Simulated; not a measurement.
# HfS2 monolayer (1T): optical mode 2 Eg against strain, fitted and tested on a withheld row

System: HfS2 monolayer (1T), 1 Hf and 2 S in the cell. From the study “HfS2 monolayer (1T): modes against biaxial strain in the plane of the sheet”.

Method: DFT PBE, scalar-relativistic, plane waves, PAW; PAW set soft_1. Settings shared by all rows: cutoff 420 eV, 9×9×1 k-mesh. These are harmonic frequencies at zero temperature: anharmonic shifts, linewidths and thermal expansion are left out. Spin-orbit coupling is left out, which can matter for the heavy elements here. The starting cell was built on a prototype and not taken from a measurement. Only the zone centre was solved, so an instability at another wavevector cannot show here. In a sheet the LO-TO splitting vanishes at the zone centre, so no such term is missing here.

Optical modes are counted from below at rest and tracked from member to member by their patterns, and modes that stay within 0.3 cm⁻¹ of each other stand once; labels, where given, are those at rest; the cell is clamped and the atoms are relaxed.

Computed values, one withheld:

| strain (%) | optical mode 2 Eg (cm⁻¹) |
| --- | --- |
| -3 | 251.31 |
| -2 | ? |
| -1 | 250.60 |
| 0 | 250.03 |
| 1 | 249.31 |
| 2 | 248.51 |
| 3 | 247.62 |
| 4 | 246.68 |
| 5 | 245.70 |

Fit the rows given and predict the optical mode 2 Eg at strain = -2 %.

**Law.** A mode that keeps its pattern shifts smoothly with strain, linearly at first; a cubic holds the slope and its change. In symbols, ω = c0 + c1 x + c2 x² + c3 x³, x in %, with optical mode 2 Eg in cm⁻¹.

**Fit.** Least squares on 8 rows gives c0 = 250.022, c1 = -0.64803, c2 = -0.061792 and c3 = 0.0037095.

| strain (%) | computed | fit | computed − fit |
| --- | --- | --- | --- |
| -3 | 251.31 | 251.310 | 0.000 |
| -1 | 250.60 | 250.605 | -0.005 |
| 0 | 250.03 | 250.022 | 0.008 |
| 1 | 249.31 | 249.316 | -0.006 |
| 2 | 248.51 | 248.508 | 0.002 |
| 3 | 247.62 | 247.622 | -0.002 |
| 4 | 246.68 | 246.679 | 0.001 |
| 5 | 245.70 | 245.701 | -0.001 |

At zero strain the mode shifts by -0.648 cm⁻¹, or -0.259 %, for each percent of strain.

**Prediction.** At strain = -2 % the law predicts 251.041 cm⁻¹. The computed value is 251.04 cm⁻¹, within one unit of its last digit of the prediction. The row lies between fitted rows, so this is an interpolation. The miss is of the size of the rounding of the printed values.

Wall times in the study that this comes from, which may hold more runs than are used here (PBE, HfS2, 3 atoms, k-mesh 9×9×1, cutoff 420 eV), all on 4 threads of Arm Neoverse V2, shared host:

| run | runs | wall time |
| --- | --- | --- |
| cell relaxation | 2 | 6 to 7.9 s each |
| DFPT phonons | 9 | 30 to 48 s each |
| relaxation of atoms | 8 | 5.8 to 7.1 s each |

[Hosts, paths, dates, database ids (printed as entryN), source tags and the programs' standing remarks are cut or masked in the printed files.]
